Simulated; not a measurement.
# Charge state −2 of C_i (6-fold void) in SiC (F-43m), part 2 of 2

Wanted: the geometry of C_i (6-fold void) at charge −2 in SiC (F-43m), and the states that it brings. We take a cell of 54 host atoms with 1 C put in.

Plane-wave PAW DFT, r2SCAN; relaxation and single points of a defect supercell at fixed charge in a uniform background.

So far: The starting structure; Relaxation, r2SCAN.

## Step 2: Relaxation, r2SCAN (continued)

Level of this step: plane-wave PAW DFT, r2SCAN; relaxation of all atoms of a defect supercell at fixed charge in a uniform background; PAW set soft_1.

Step by step:

```
step  energy less that of the first step (eV)  largest force component (eV/Å)
   1                                   0.0000                          5.0923
   2                                  -1.6883                          3.1428
   3                                  -2.7081                          1.5333
   4                                  -3.4841                          1.9551
   5                                  -4.0231                          1.7827
   6                                  -4.5870                          1.2861
   7                                  -4.8939                          2.1782
   8                                  -5.4192                          0.6999
   9                                  -5.4465                          1.4183
  10                                  -5.6427                          0.9801
  11                                  -5.7811                          0.5102
  12                                  -5.8204                          0.2037
  13                                  -5.8209                          0.2173
  14                                  -5.8201                          0.2050
  15                                  -5.8240                          0.1359
  16                                  -5.8249                          0.0381
  17                                  -5.8230                          0.1227
  18                                  -5.8251                          0.0279
  19                                  -5.8250                          0.0295
  20                                  -5.8251                          0.0087
```

Relaxation steps 14, 17, 19 were tried and not accepted.

The atoms that moved most (Å, from the sites as typed, ahead of the random displacement, the mean shift of all atoms taken out):

```
atom      dx      dy      dz  length
 C55  -0.416   1.088   0.019   1.165
 C24   0.180   0.469   0.488   0.701
Si23  -0.122  -0.194  -0.174   0.288
Si41  -0.086   0.122   0.142   0.206
  C6  -0.007  -0.111  -0.091   0.144
Si19   0.004  -0.085   0.047   0.098
 C42   0.002   0.047   0.067   0.082
Si29   0.004   0.028  -0.066   0.071
```

The largest force component ends at 0.0087 eV/Å, within the tolerance of 0.02 eV/Å. The energy fell by 5.83 eV, counted from the randomly displaced start.

Neighbours of C55 at the end:

```
atom  distance (Å)
 C24         1.436
Si23         1.698
Si29         1.897
Si19         1.897
  C6         2.469
  C2         2.736
 C12         2.737
Si41         2.806
```

Among the bonds that opened: C24–Si23 1.89 to 2.84 Å.

Among the atoms that came to bonding distance: Si19–C55 1.90 Å (from 2.83); C24–C55 1.44 Å (from 1.81).

## Step 3: Single point

This run also reports how far each state near the gap is spread.

qm2.point/input.yaml reads:

```yaml
crystal:
  checkpoint: "../qm2.relax.run"
  host: checkpoint
total_charge: -2
basis:
  ecutwfc: 500
  xc_grid: 2
hamiltonian:
  xc: r2scan
  pseudopotentials: { kind: paw, paw: { folder: soft_1 } }
kpoints:
  mp_grid: { grid: [2, 2, 2], shift: [0.5, 0.5, 0.5] }
scf:
  occupations: { method: fixed }
  max_iter: 60
output:
  forces: true
  eigenvalues: true
  charged_corrections:
    epsilon: 7.06
    static_epsilon: 10.43
    defect_position: [0.208333, 0.208333, 0.708333]
  eigenstates: { localisation: true }
  populations: true
checkpoint:
  read: "../qm2.relax.run"
  write: "../qm2.point.run"
  compress: false
  write_wavefunctions: false
  write_every: 100000
```

On the command line:

```console
> dft run input.yaml --threads 4 --pin off --max-ram 7536MiB --backend cpu --events-out ev --progress --plain --runs-dir out
```

Numbers of over 12 decimals in the logs are rounded to 6 here.

The program printed:

```text
[...]
crystal.checkpoint: the structure is that of <dir>, a `relax` run, at its step 20: its result, under r2scan at a charge of -2 e; 55 atoms read, 0 with a starting moment; crystal.structure_sha256 for this input is
[...]
Crystal: 55 atoms, lattice volume = 558.142 Å³
Basis set: ecut = 500 eV, 14163 PW (Γ), exchange–correlation on 144×144×144 points (8 copies of the dense FFT grid, shifted against one another)
Bands: 166, of which v1, the nominal top of the filled ones, is band 111 counted from 1 (110 counted from 0)
Symmetry: 1 space group operations
[...]
k-points: 4 of 8 (time reversal used)
[...]
SCF iter   1: F=—  HF=-24287.167270 eV  |F-HF|=—  |Δ(HF+E_count)|=         —  Δρ=1.36e-6  dr2=7.35e-9  dr2_τ=2.82e-10  ethr=1.05e-11  ⟨swp⟩=3.0  Hψ=1551  notcnv=0
[...]
SCF iter   2: F=-24287.167270 eV  HF=-24287.167270 eV  |F-HF|=1.91e-9  |Δ(HF+E_count)|=   3.19e-9  Δρ=8.57e-7  dr2=2.98e-9  dr2_τ=5.98e-11  ethr=3.31e-12  ⟨swp⟩=3.0  Hψ=1189  notcnv=0
SCF 1 converged in 2 iterations: F = -24287.167270 eV  dr2 = 2.98e-9
[...]
SCF converged after 2 iterations
Free energy (F): -24287.167270 eV
[...]
Internal energy: -24287.167270 eV  (E = F + TS)
E sigma→0 (E₀):  -24287.167270 eV
Fermi energy:    11.557956 eV
[...]
--- Forces (eV/Å), atoms counted from 1 ---
  atom   1  Si    -0.00135937    -0.00267962     0.00072489
  atom   2  C      0.00502638    -0.00213188     0.00422600
  [... 3 atoms left out ...]
  atom   6  C      0.00013132     0.00325054     0.00340479
  [... 4 atoms left out ...]
  atom  11  Si    -0.00111772     0.00081422     0.00124749
  atom  12  C      0.00264415     0.00612632    -0.00220243
  [... 6 atoms left out ...]
  atom  19  Si    -0.00103174    -0.00461336     0.00143236
  [... 3 atoms left out ...]
  atom  23  Si     0.00137092    -0.00127050    -0.00004088
  atom  24  C      0.00199560     0.00110946     0.00179715
  [... 3 atoms left out ...]
  atom  28  C      0.00090162     0.00189333    -0.00480885
  atom  29  Si     0.00163768    -0.00383219     0.00146877
  [... 25 atoms left out ...]
  atom  55  C      0.00224129    -0.00238728    -0.00226309
  max |Σ_I F_I| component: 4.03e-3 eV/Å
--- Charged-cell corrections in eV (Makov–Payne, q = -2.000 e, ε = 7.060 of the electrons, 10.430 with the ions) ---
[...]
E_corr1          = +1.430985  (monopole, q²α_M/2εL)
  F Makov-Payne    = n/a  (the rows are of the electrons' constant alone; dft place-levels tells what screens the charge)
[...]
--- Band table (eV) ---
[...]
[... further k-points left out ...]
--- Löwdin populations: 55 sites ---
  site symbol       q [e]
     0     Si      2.9649
     1      C      4.9924
  [... 3 atoms left out ...]
     5      C      4.9926
  [... 4 atoms left out ...]
    10     Si      2.9650
    11      C      4.9924
  [... 6 atoms left out ...]
    18     Si      2.8935
  [... 3 atoms left out ...]
    22     Si      2.9726
    23      C      4.8004
  [... 3 atoms left out ...]
    27      C      4.9783
    28     Si      2.8936
  [... 25 atoms left out ...]
    54      C      4.7891
  spilling = 0.011267 (of n_electrons = 222.000000)
```

Wall time 18 s (4 threads of Intel Xeon Platinum 8259CL at 2.50GHz (Skylake/Cascade Lake), shared host); peak memory 2.5 GiB.

States next to the filling edge at the first k-point, on the run's own zero (eigenstates.tsv). The participation number counts the atoms that a state is spread over, of 55; bands count from 0.

```
spin  band  energy (eV)  occupation  participation  largest share on  share
both   105        8.760        2.00           39.7               C52   0.04
both   106        9.251        2.00           39.7                C4   0.03
both   107        9.282        2.00           39.8               C42   0.05
both   108        9.884        2.00            9.7               C55   0.18
both   109       10.850        2.00            9.7               C55   0.21
both   110       11.100        2.00            8.3               C55   0.24
both   111       12.215        0.00           51.1              Si23   0.03
both   112       12.349        0.00           50.0              Si15   0.03
both   113       12.606        0.00           46.3              Si33   0.04
both   114       12.931        0.00           48.5              Si23   0.04
both   115       13.036        0.00           51.7              Si23   0.03
```

Under r2SCAN at the first k-point of a 2×2×2 shifted mesh, the highest filled state is spread over 8 of 55 atoms, and the lowest empty one, 1.12 eV above it, is spread over 51 of 55 atoms.

Valence electrons by atom (Löwdin), nearest atoms first, with the excess over far atoms of the same element, which can also hold differences between inequivalent host sites (the log counts sites from 0):

```
atom  distance from the centre (Å)  electrons  excess
 C55                          1.17      4.789  -0.205
Si29                          1.75      2.894  -0.080
Si11                          1.80      2.965  -0.009
 C12                          1.86      4.992  -0.002
  C6                          1.93      4.993  -0.001
Si23                          1.94      2.973  -0.001
 C24                          2.37      4.800  -0.194
Si19                          2.74      2.893  -0.080
```

## Step 4: What came out

- charge: −2
- total moment: none, the run has no spin polarisation
- energy gained in the first finished relaxation of this state as set up: 5.83 eV, from the start as set up
- largest displacement from the places given at the start: 1.17 Å
- neighbours of C55: C 1.44, Si 1.70, Si 1.90, Si 1.90, C 2.47, C 2.74, C 2.74 Å
- highest filled state at the first k-point: spread over 8 of 55 atoms
- lowest empty state at the first k-point: 1.12 eV above it, spread over 51 of 55 atoms

At charge −2 the cell relaxes by 5.83 eV from its start (a figure that depends in part on that start) in its first finished relaxation; after the last one (r2SCAN) atoms stand up to 1.17 Å from the places given at the start; at the first k-point the highest filled state is spread over 8 of 55 atoms and the lowest empty one lies 1.12 eV above it. The energy fell by 5.825 eV from the randomly displaced start; against the sites as typed, C55 ends farthest off, by 1.17 Å, once the mean shift is taken out. C55 ends 1.17 Å from where it was put, so the defect's name tells the start alone. What this leaves open: r2SCAN makes the gap too small and tends to spread out bound carriers.

[Logs are printed without paths, hosts, clocks, repeated set-up lines and the standing remarks that a program may print on its own settings, such as how far it seeks lower states.]

[Hosts, paths, dates, database ids (printed as entryN), source tags and the programs' standing remarks are cut or masked in the printed files.]

[A defect's name tells the site on which it was built; relaxed atoms can leave that site.]

[For some hosts the program warned that the k-mesh of the response run may be too coarse for force constants and the static dielectric constant; such warnings are not shown here.]
